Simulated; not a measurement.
Entries from a set of simulations; values are calculated unless marked as measured.

**2H-WS2 bilayer (2H stacking) in a perpendicular field**

The cell holds 6 atoms: 4 S and 2 W. Cell: a = 3.172 Å, b = 3.172 Å, c = 27.404 Å, α = 90.0°, β = 90.0°, γ = 120.0°. Regions: layer 1: 2H-WS2, 3 atoms (2 S and 1 W); layer 2: 2H-WS2, 3 atoms (2 S and 1 W). Vacuum lies along c.

```xyz
6
Lattice="3.1722 0.0000 0.0000 -1.5861 2.7472 0.0000 0.0000 0.0000 27.4036" Properties=species:S:1:pos:R:3
S     0.0000    1.8315    9.0000
W     0.0000    0.0000   10.5609
S     0.0000    1.8315   12.1215
S     0.0000    0.0000   15.2820
W     0.0000    1.8315   16.8427
S     0.0000    0.0000   18.4036
```

| Quantity | Value |
| --- | --- |
| method | plane-wave DFT, r2SCAN-D4, built-in PAW (and 10 further levels or steps) |
| program | unnamed code |
| settings of one run | cutoff 500 eV, 18×18×1 k-mesh, smearing width 0.05 eV, 2 layers, stack 2H-WS2 bilayer (2H stacking) |
| cost | 19 runs, 8.6 min in all on 4 threads of Arm Neoverse V1, shared host (the runs of this entry) |
| notes | The program’s warnings: xc potential rough in thin density. Across the functionals the thickness runs from 10.06 to 10.30 Å; those runs use a coarser k-mesh, so they are to be compared with each other. Semilocal functionals give gaps that are too small, and excitons are not included. Spin-orbit coupling is left out, which matters for the bands of elements this heavy. |
| gap without field | 1.54 eV |
| ionisation energy, upper face | 5.51 eV |
| electron affinity, upper face | 3.97 eV |
| equivalent conductor thickness, atoms held | 10.1 Å |
| equivalent conductor thickness, atoms relaxed | 10.1 Å |
| equivalent conductor thickness, LDA | 10.3 Å |
| equivalent conductor thickness, PBE | 10.2 Å |
| equivalent conductor thickness, r2SCAN | 10.1 Å |
| equivalent conductor thickness, HSE06 | 10.1 Å |

The induced dipole equals that of a perfect conductor 10.13 Å thick, while the outer atoms lie 9.40 Å apart; an out-of-plane ε follows only once a thickness t is chosen, by 1 − 1/ε = 10.13 Å / t. The gap goes from 1.54 eV to 1.27 eV at 0.35 V/Å.

[Logs are printed without paths, hosts, clocks, repeated set-up lines and the standing remarks that a program may print on its own settings, such as how far it seeks lower states.]

[Hosts, paths, dates, database ids (printed as entryN), source tags and the programs' standing remarks are cut or masked in the printed files.]

[Maps of the electrostatic potential energy from the program leave out the sawtooth potential of an applied field or a dipole correction, so their vacuum need not be flat; planar profiles and work functions include it.]
